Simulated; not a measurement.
The system is W wire along [111], 24 atoms a period.

The cell holds 24 atoms: 24 W. Its edges and angles: a = 18.008 Å, b = 18.447 Å, c = 2.699 Å, α = 90.0°, β = 90.0°, γ = 90.0°. Vacuum lies along a and b. The structure's axis is c.

```
W
1.0
    18.00800    0.00000    0.00000
     0.00000   18.44700    0.00000
     0.00000    0.00000    2.69876
W
24
Direct
  0.19095 0.46533 0.99754
  0.31433 0.67587 0.01642
  0.43848 0.46536 0.99592
  0.56184 0.67652 0.99729
  0.19600 0.60209 0.35664
  0.31237 0.39427 0.32264
  0.43865 0.19202 0.35626
  0.43641 0.60744 0.33348
  0.56357 0.39258 0.33319
  0.56133 0.80799 0.31041
  0.68761 0.60575 0.34403
  0.80398 0.39792 0.31003
  0.19587 0.32860 0.61929
  0.31239 0.53595 0.66953
  0.43814 0.32350 0.66937
  0.43675 0.74486 0.65048
  0.56150 0.53466 0.67075
  0.68565 0.32415 0.65025
  0.68519 0.74397 0.66888
  0.80903 0.53469 0.66912
  0.31479 0.25605 0.99779
  0.56323 0.25515 0.01619
  0.68759 0.46406 0.99714
  0.80411 0.67142 0.04738
```

Level of theory: DFT PBE, plane waves, PAW; bands of a perfect wire; PAW set soft_1. Settings: cutoff 420 eV, 1×1×30 k-mesh, Fermi-Dirac occupations, smearing width 0.05 eV, PAW set soft 1. Spin-orbit coupling is left out.

Question: What does the calculation give for the electronic bands?

An even count of 336 valence electrons could fill 168 bands, but bands overlap in energy here, so the system is a metal. Of the bands kept, 14 cross the Fermi level on this path.

Electronic bands along the path, in eV, zero at the Fermi level; # counts the bands kept:

```tsv
point	#45	#46	#47	#48	#49	#50	#51	#52
Γ	-0.27	-0.26	-0.14	-0.10	0.33	0.45	0.60	0.63
halfway	-0.56	-0.52	-0.46	-0.45	-0.34	-0.06	-0.02	0.12
Z	0.64	0.72	0.75	0.84	0.95	0.96	1.01	1.15
```

Cost of the run (SCF, bands and DOS, PBE, W, 24 atoms, k-mesh 1×1×30, cutoff 420 eV): 3.6 min of wall time on 4 threads of Intel Xeon Platinum 8375C at 2.90GHz (Ice Lake), shared host.

[Logs are printed without paths, hosts, clocks, repeated set-up lines and the standing remarks that a program may print on its own settings, such as how far it seeks lower states.]

[Hosts, paths, dates, database ids (printed as entryN), source tags and the programs' standing remarks are cut or masked in the printed files.]
